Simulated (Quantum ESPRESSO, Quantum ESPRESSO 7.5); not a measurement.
## Hf2CO2 MXene, 1 layer against a metal electrode: a series in the charge of the slab

What law, if any, do the results for Hf2CO2 MXene, 1 layer against a metal electrode follow against the charge of the slab?

Calculated with Quantum ESPRESSO 7.5; plane-wave DFT, PBE, GBRV ultrasoft pseudopotentials (geometry by pw.x at PBE-D3(BJ), GBRV ultrasoft).

### 1. Starting point

The cell holds 5 atoms: 2 O, 2 Hf and 1 C. Its edges and angles: a = 3.289 Å, b = 3.289 Å, c = 20.953 Å, α = 90.0°, β = 90.0°, γ = 120.0°. It derives from Hf2CO2. Vacuum lies along c.

Set-up: The slab is relaxed neutral under PBE-D3(BJ), then held. ESM with bc3: vacuum below and a metal electrode about 6 Å above the top atoms. Fermi-Dirac smearing of 0.004 Ry and a dense mesh. Charges are set per cell from the starting area.

Members 2, 3, 4.5, 6, 7 and 8 took the same steps and show in the table alone.

### 2. Variable-cell relaxation of the reference

What the set-up leaves free in this member is relaxed.

ref.relax.in reads:

```
&control
  prefix = 'ref.relax'
  outdir = './out'
  pseudo_dir = './pseudo'
  nstep = 80
  forc_conv_thr = 0.0004
  calculation = 'vc-relax'
  etot_conv_thr = 1e-06
/
&system
  ibrav = 0
  nat = 5
  ntyp = 3
  ecutwfc = 50
  ecutrho = 250
  vdw_corr = 'grimme-d3'
  dftd3_version = 4
  occupations = 'smearing'
  smearing = 'fd'
  degauss = 0.004
/
&electrons
  conv_thr = 1e-09
  mixing_beta = 0.4
  electron_maxstep = 120
  mixing_mode = 'plain'
/
&ions
/
&cell
  cell_dofree = '2Dxy'
  press_conv_thr = 0.3
/
ATOMIC_SPECIES
  O   15.9990  o_pbe_v1.2.uspp.F.UPF
  Hf  178.4900  hf_pbe_v1.uspp.F.UPF
  C   12.0110  c_pbe_v1.2.uspp.F.UPF
CELL_PARAMETERS angstrom
  3.28900000000000 0.00000000000000 0.00000000000000
  -1.64450000000000 2.84835755304702 0.00000000000000
  0.00000000000000 0.00000000000000 20.95294679561928
ATOMIC_POSITIONS crystal
  O   0.333333333300 0.666666666700 0.381807870656
  Hf  0.666666666700 0.333333333300 0.438063519821
  C   0.000000000000 0.000000000000 0.500000000000
  Hf  0.333333333300 0.666666666700 0.561936480179
  O   0.666666666700 0.333333333300 0.618192129344
K_POINTS automatic
  12 12 1 0 0 0
```

Run with:

```
$ OMP_NUM_THREADS=1 mpirun -n 4 pw.x -nk 4 -in ref.relax.in > ref.relax.out
```

The log of the run:

```text
Program PWSCF v.7.5 starts
[citation notice left out]

     Parallel version (MPI & OpenMP), running on       4 processor cores
     Number of MPI processes:                 4
     Threads/MPI process:                     1

     MPI processes distributed on     1 nodes
[...]
Current dimensions of program PWSCF are:
     Max number of different atomic species (ntypx) = 10
     Max number of k-points (npk) =  40000
     Max angular momentum in pseudopotentials (lmaxx) =  4
     Message from routine setup:
     using ibrav=0 with symmetry is DISCOURAGED, use correct ibrav instead

     K-points division:     npool     =       4
     Subspace diagonalization in iterative solution of the eigenvalue problem:
     a serial algorithm will be used

     G-vector sticks info
     --------------------
     sticks:   dense  smooth     PW     G-vecs:    dense   smooth      PW
     Sum         673     517    163                88531    62975   10447

     Using Slab Decomposition

     bravais-lattice index     =            0
     lattice parameter (alat)  =       6.2153  a.u.
     unit-cell volume          =    1324.6468 (a.u.)^3
     number of atoms/cell      =            5
     number of atomic types    =            3
     number of electrons       =        40.00
     number of Kohn-Sham states=           24
     kinetic-energy cutoff     =      50.0000  Ry
     charge density cutoff     =     250.0000  Ry
     scf convergence threshold =      1.0E-09
     mixing beta               =       0.4000
     number of iterations used =            8  plain     mixing
     energy convergence thresh.=      1.0E-06
     force convergence thresh. =      4.0E-04
     press convergence thresh. =      3.0E-01
     Exchange-correlation= SLA  PW   PBE  PBE
                           (   1   4   3   4   0   0   0)
     nstep                     =           80

     celldm(1)=   6.215309  celldm(2)=   0.000000  celldm(3)=   0.000000
     celldm(4)=   0.000000  celldm(5)=   0.000000  celldm(6)=   0.000000

     crystal axes: (cart. coord. in units of alat)
               a(1) = (   1.000000   0.000000   0.000000 )
               a(2) = (  -0.500000   0.866025   0.000000 )
               a(3) = (   0.000000   0.000000   6.370613 )

     reciprocal axes: (cart. coord. in units 2 pi/alat)
               b(1) = (  1.000000  0.577350 -0.000000 )
               b(2) = (  0.000000  1.154701  0.000000 )
               b(3) = (  0.000000 -0.000000  0.156971 )

     PseudoPot. # 1 for O  read from file:
     ./pseudo/o_pbe_v1.2.uspp.F.UPF
     Pseudo is Ultrasoft + core correction, Zval =  6.0
     Generated by new atomic code, or converted to UPF format
     Using radial grid of  737 points,  5 beta functions with:
                l(1) =   0
                l(2) =   0
                l(3) =   1
                l(4) =   1
                l(5) =   2
     Q(r) pseudized with  8 coefficients,  rinner =    0.900   0.900   0.900
                                                       0.900   0.900

     PseudoPot. # 2 for Hf read from file:
     ./pseudo/hf_pbe_v1.uspp.F.UPF
     Pseudo is Ultrasoft + core correction, Zval = 12.0
     Generated by new atomic code, or converted to UPF format
     Using radial grid of  921 points,  8 beta functions with:
                l(1) =   0
                l(2) =   0
                l(3) =   0
                l(4) =   1
                l(5) =   1
                l(6) =   2
                l(7) =   2
                l(8) =   3
     Q(r) pseudized with  6 coefficients,  rinner =    1.200   1.200   1.200
                                                       1.200   1.200   1.200
                                                       1.200

     PseudoPot. # 3 for C  read from file:
     ./pseudo/c_pbe_v1.2.uspp.F.UPF
     Pseudo is Ultrasoft + core correction, Zval =  4.0
     Generated by new atomic code, or converted to UPF format
     Using radial grid of  721 points,  4 beta functions with:
                l(1) =   0
                l(2) =   0
                l(3) =   1
                l(4) =   1
     Q(r) pseudized with  8 coefficients,  rinner =    1.100   1.100   1.100

     atomic species   valence    mass     pseudopotential
     O                 6.00    15.99900     O ( 1.00)
     Hf               12.00   178.49000     Hf( 1.00)
     C                 4.00    12.01100     C ( 1.00)

     12 Sym. Ops., with inversion, found

   Cartesian axes

     site n.     atom                  positions (alat units)
         1        O      tau(   1) = (  -0.0000000   0.5773503   2.4323503  )
         2        Hf     tau(   2) = (   0.5000000   0.2886751   2.7907332  )
         3        C      tau(   3) = (   0.0000000   0.0000000   3.1853066  )
         4        Hf     tau(   4) = (  -0.0000000   0.5773503   3.5798800  )
         5        O      tau(   5) = (   0.5000000   0.2886751   3.9382629  )

     --------------------------------------------
     DFT-D3 Dispersion Correction (3-body terms):
     --------------------------------------------
       Reference C6 values for interpolation:

         atom   Coordination number   C6
         C          0.000            98.23
         C          0.987            86.49
         C          1.998            58.72
         C          2.999            51.56
         C          3.984            36.41
         O          0.000            31.01
         O          0.993            25.63
         O          1.989            20.74
         Hf         0.000          2882.48
         Hf         1.925          1560.77
         Hf         3.884           841.95

       Values used:

         atom   Coordination number  R0_AB[au]  C6      C8
         O          2.909            2.345     20.74    418.58
         Hf        13.839            4.011    841.95 170130.07
         C          5.934            2.750     36.41   1053.14
         Hf        13.839            4.011    841.95 170130.07
         O          2.909            2.345     20.74    418.58

         Molecular C6 ( Ry / a.u.^6 ) =      5240.66

     number of k points=    19  Fermi-Dirac smearing, width (Ry)=  0.0040
                       cart. coord. in units 2pi/alat
        k(    1) = (   0.0000000   0.0000000   0.0000000), wk =   0.0138889
        k(    2) = (   0.0000000   0.0962250   0.0000000), wk =   0.0833333
        k(    3) = (   0.0000000   0.1924501   0.0000000), wk =   0.0833333
        k(    4) = (   0.0000000   0.2886751   0.0000000), wk =   0.0833333
        k(    5) = (   0.0000000   0.3849002   0.0000000), wk =   0.0833333
[...]
one-electron contribution =   -2088.44436674 Ry
     hartree contribution      =    1047.13366341 Ry
     xc contribution           =    -169.84688100 Ry
     ewald contribution        =     816.58277296 Ry
     DFT-D3 Dispersion         =      -0.06661178 Ry

     convergence has been achieved in  10 iterations

     negative rho (up, down):  2.338E-01 0.000E+00

     Forces acting on atoms (cartesian axes, Ry/au):

     atom    1 type  1   force =     0.00000000    0.00000000    0.01314507
     atom    2 type  2   force =    -0.00000000   -0.00000000    0.02099344
     atom    3 type  3   force =    -0.00000000    0.00000000    0.00000000
     atom    4 type  2   force =    -0.00000000    0.00000000   -0.02099344
     atom    5 type  1   force =    -0.00000000   -0.00000000   -0.01314507

     Total force =     0.035029     Total SCF correction =     0.000118

     Computing stress (Cartesian axis) and pressure

     negative rho (up, down):  2.338E-01 0.000E+00
          total   stress  (Ry/bohr**3)                   (kbar)     P=      -10.57
  -0.00001981   0.00000000   0.00000000           -2.91        0.00        0.00
   0.00000000  -0.00001981   0.00000000            0.00       -2.91        0.00
   0.00000000   0.00000000  -0.00017596            0.00        0.00      -25.88

     Energy error            =      5.8E-03 Ry
     Gradient error          =      2.1E-02 Ry/Bohr
     Cell gradient error     =      2.9E+00 kbar

     number of scf cycles    =   3
     number of bfgs steps    =   2

     enthalpy           old  =    -394.6355869996 Ry
     enthalpy           new  =    -394.6414244709 Ry

     CASE: enthalpy          _new < enthalpy          _old

     new trust radius        =       0.0202772105 bohr
     new conv_thr            =       0.0000000005 Ry

     new unit-cell volume =   1290.83818 a.u.^3 (   191.28248 Ang^3 )
     density =      3.48102 g/cm^3

CELL_PARAMETERS (angstrom)
   3.246756585   0.000000000   0.000000000
  -1.623378292   2.811773683   0.000000000
   0.000000000   0.000000000  20.952946796

ATOMIC_POSITIONS (crystal)
O                0.3333333333        0.6666666667        0.3872234314
Hf               0.6666666667        0.3333333333        0.4328256826
C                0.0000000000        0.0000000000        0.5000000000
Hf               0.3333333333        0.6666666667        0.5671743174
O                0.6666666667        0.3333333333        0.6127765686

[...]
NEW-OLD atomic charge density approx. for the potential
     New effective cutoffs (rho, wfc):  256.52   51.31

     Check: negative core charge=   -0.000006

     negative rho (up, down):  2.334E-01 0.000E+00

     total cpu time spent up to now is       97.1 secs

     per-process dynamical memory:   148.0 Mb

[...]
!    total energy              =    -394.64250249 Ry
[...]
Total force =     0.027601     Total SCF correction =     0.000060
[...]
number of bfgs steps    =   3
[...]
new trust radius        =       0.0223049315 bohr
[...]
!    total energy              =    -394.64338939 Ry
[...]
Total force =     0.018837     Total SCF correction =     0.000051
[...]
number of bfgs steps    =   4
[...]
new trust radius        =       0.0334573973 bohr
[...]
!    total energy              =    -394.64414702 Ry
[...]
Total force =     0.007764     Total SCF correction =     0.000016
[...]
number of bfgs steps    =   5
[...]
new trust radius        =       0.0304557047 bohr
[...]
!    total energy              =    -394.64443017 Ry
[...]
Total force =     0.003993     Total SCF correction =     0.000018
[...]
number of bfgs steps    =   6
[...]
new trust radius        =       0.0097546107 bohr
[...]
!    total energy              =    -394.64451448 Ry
[...]
Total force =     0.003636     Total SCF correction =     0.000001
[...]
number of bfgs steps    =   7
[...]
new trust radius        =       0.0107300718 bohr
[...]
Self-consistent Calculation

     iteration #  1     ecut=    50.00 Ry     beta= 0.40
     Davidson diagonalization with overlap
     ethr =  1.00E-06,  avg # of iterations =  3.0

     Threshold (ethr) on eigenvalues was too large:
     Diagonalizing with lowered threshold

     Davidson diagonalization with overlap
     ethr =  2.41E-08,  avg # of iterations =  4.5

     negative rho (up, down):  2.278E-01 0.000E+00

     total cpu time spent up to now is      238.0 secs

     total energy              =    -394.64457522 Ry
     estimated scf accuracy    <       0.00000953 Ry

[...]
iteration #  9     ecut=    50.00 Ry     beta= 0.40
[...]
negative rho (up, down):  2.278E-01 0.000E+00

[...]
End of self-consistent calculation

          k = 0.0000 0.0000 0.0000 (  7787 PWs)   bands (ev):

   -61.1042 -61.0877 -30.0794 -29.7907 -29.5800 -29.5800 -29.5528 -29.5528
   -18.0143 -17.9126  -9.7207  -5.0718  -4.4137  -4.4137  -4.0713  -4.0713
    -3.6882  -0.8439   0.5793   0.5793   2.9099   2.9099   3.2263   4.5962

          k =-0.0000 0.0972 0.0000 (  7816 PWs)   bands (ev):

   -61.1017 -61.0858 -30.0658 -29.7975 -29.6181 -29.6013 -29.5914 -29.5601
   -17.9642 -17.8751  -9.7165  -5.0337  -4.4146  -4.3476  -4.1566  -4.0262
    -3.5639  -0.6836  -0.0068   0.3312   2.8293   3.2252   3.3800   4.6248

          k =-0.0000 0.1943 0.0000 (  7846 PWs)   bands (ev):

   -61.0950 -61.0805 -30.0276 -29.8481 -29.7370 -29.6821 -29.6214 -29.5809
   -17.8384 -17.7801  -9.6705  -5.0046  -4.3561  -4.2000  -4.1752  -3.9119
    -3.3328  -1.1034  -0.4586  -0.1118   2.4391   3.8030   3.8071   4.6448

          k =-0.0000 0.2915 0.0000 (  7870 PWs)   bands (ev):

   -61.0857 -61.0734 -29.9866 -29.9714 -29.9072 -29.7066 -29.6608 -29.6104
   -17.6930 -17.6683  -9.5166  -5.0633  -4.2694  -3.9693  -3.9554  -3.7776
    -3.3487  -1.8697  -0.5942  -0.4434   2.1113   4.1714   4.3237   4.9670

          k =-0.0000 0.3887 0.0000 (  7910 PWs)   bands (ev):

   -61.0761 -61.0666 -30.1410 -30.0741 -29.9089 -29.7112 -29.6990 -29.6405
   -17.5806 -17.5739  -9.2279  -5.1415  -4.4746  -3.8241  -3.6600  -3.6580
    -3.4218  -2.0903  -0.8683  -0.5768   1.8511   4.2774   4.8948   5.1520

          k =-0.0000 0.4858 0.0000 (  7928 PWs)   bands (ev):

   -61.0687 -61.0620 -30.2566 -30.1890 -29.8569 -29.7265 -29.7179 -29.6627
   -17.5276 -17.5064  -8.8820  -5.4520  -4.7359  -3.7752  -3.5680  -3.3871
    -3.1930  -2.3170  -0.9362  -0.5710   1.6657   4.2263   5.3351   5.4813

[...]
the Fermi energy is     1.0669 ev

!    total energy              =    -394.64457642 Ry
     estimated scf accuracy    <          1.3E-12 Ry
     smearing contrib. (-TS)   =      -0.00000032 Ry
     internal energy E=F+TS    =    -394.64457610 Ry

     The total energy is F=E-TS. E is the sum of the following terms:
     one-electron contribution =   -2121.23335733 Ry
     hartree contribution      =    1063.59932656 Ry
     xc contribution           =    -169.91850713 Ry
     ewald contribution        =     832.97508765 Ry
     DFT-D3 Dispersion         =      -0.06712584 Ry

     convergence has been achieved in   9 iterations

     negative rho (up, down):  2.278E-01 0.000E+00

     Forces acting on atoms (cartesian axes, Ry/au):

     atom    1 type  1   force =     0.00000000    0.00000000   -0.00009774
     atom    2 type  2   force =    -0.00000000    0.00000000   -0.00111833
     atom    3 type  3   force =    -0.00000000    0.00000000    0.00000000
     atom    4 type  2   force =     0.00000000    0.
```

Wall time 5.9 min (4 MPI ranks of Arm Neoverse V1, shared host); peak memory 1.2 GiB.

Relaxation path:

| step | energy less that of the first step (eV) | largest force (eV/Å) | volume (Å³) |
| --- | --- | --- | --- |
| 1 | 0.0000 | 4.5969 | 196.29 |
| 2 | -0.8669 | 1.2595 | 193.63 |
| 3 | -0.9463 | 0.5398 | 191.66 |
| 4 | -0.9610 | 0.4247 | 191.28 |
| 5 | -0.9730 | 0.2704 | 191.11 |
| 6 | -0.9833 | 0.1216 | 191.14 |
| 7 | -0.9872 | 0.0611 | 191.53 |
| 8 | -0.9883 | 0.0647 | 191.95 |
| 9 | -0.9892 | 0.0288 | 192.52 |
| 10 | -0.9893 | 0.0039 | 192.70 |
| 11 | -0.9893 | 0.0005 | 192.71 |
| 12 | -0.9897 | 0.0052 | 192.71 |

| cell as run | before | after | change |
| --- | --- | --- | --- |
| a (Å) | 3.289 | 3.259 | -0.9 % |
| b (Å) | 3.289 | 3.259 | -0.9 % |

The atoms that moved most (Å, along periodic axes as changes of fractional coordinates times the final cell, across vacuum about the mean position):

| atom | dx | dy | dz | length |
| --- | --- | --- | --- | --- |
| O5 | 0.000 | 0.000 | -0.167 | 0.167 |
| O1 | 0.000 | 0.000 | 0.167 | 0.167 |
| Hf2 | 0.000 | 0.000 | -0.078 | 0.078 |
| Hf4 | 0.000 | 0.000 | 0.078 | 0.078 |

The relaxed structure:

```xyz
5
Lattice="3.2588 0.0000 0.0000 -1.6294 2.8222 0.0000 0.0000 0.0000 20.9529" Properties=species:S:1:pos:R:3
O     0.0000    1.8815    8.1673
Hf    1.6294    0.9407    9.1011
C     0.0000    0.0000   10.4765
Hf    0.0000    1.8815   11.8518
O     1.6294    0.9407   12.7857
```

 The last row is no step: it is a fresh SCF in the final cell with a new plane-wave basis, -0 meV from the row before.

This step gave:

- free energy: -5369.4135 eV
- Fermi energy: 1.071 eV

(Continued in part 2 of 3.)

[Logs are printed without paths, hosts, clocks, repeated set-up lines and the standing remarks that a program may print on its own settings, such as how far it seeks lower states.]

[Hosts, paths, dates, database ids (printed as entryN), source tags and the programs' standing remarks are cut or masked in the printed files.]

[Maps of the electrostatic potential energy from the unnamed code leave out the sawtooth potential of an applied field or a dipole correction, so their vacuum need not be flat; planar profiles and work functions include it.]
